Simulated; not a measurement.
# A thicker film of LiH (110) from two thinner ones

In a field along its normal an insulating film takes a dipole p. Written as a length, p/(ε₀AE), it should grow by 1 − 1/ε for each ångström added.

How it was computed: unnamed code, plane waves with PAW datasets (the program's set soft_2), PBEsol; rocksalt films relaxed at a bulk in-plane lattice constant near the measured one, then held in weak fields of both signs with a dipole correction (A is the cell's area, E the outer field).

| run | distance between the outer atoms (Å) | p/(ε₀AE) (Å) |
| --- | --- | --- |
| 5 units | 5.524 | 6.212 |
| 8 units | 9.729 | 9.458 |
| 12 units | 15.346 | ? |

Q: Estimate the withheld value from the rows shown.

Two rows fix a line: slope = (9.458 − 6.212) / (9.729 − 5.524) = 0.7719, intercept 1.9481. That slope means ε = 1/(1 − 0.7719) = 4.38. At 15.346 it gives 0.7719 × 15.346 + 1.9481 = 13.794 Å, beyond the rows fitted. Rounding of the rows alone allows about ±0.003 Å there; two rows can't show whether the line holds.

The run itself gives 13.848 Å: a miss of +0.054 Å, or 0.4 % of the value. The length is met to within 1 %, though ε is more sensitive than the length: the two thickest films give ε = 4.58.

**Limits.** This is the electronic response alone. A unit is one step of the cut along the normal (a plane, a pair of planes or a cell), and the layers relax along it, away from their bulk spacing where the functional's lattice constant differs from the one held.

Measured cost of this study's runs, whether or not they are used above (PBEsol, LiH, k-mesh 10×6×1, cutoff 420 eV), all on 4 threads of Arm Neoverse V1, shared host:

| run | atoms | runs | wall time |
| --- | --- | --- | --- |
| relaxation of atoms | 10 | 3 | 11 s each |
| SCF | 10 | 3 | 4.6 to 4.7 s each |
| relaxation of atoms | 16 | 1 | 20 s |
| SCF | 16 | 3 | 7.6 to 8.6 s each |
| relaxation of atoms | 24 | 3 | 30 to 55 s each |
| SCF and DOS | 24 | 1 | 16 s |
| SCF | 24 | 2 | 18 s each |
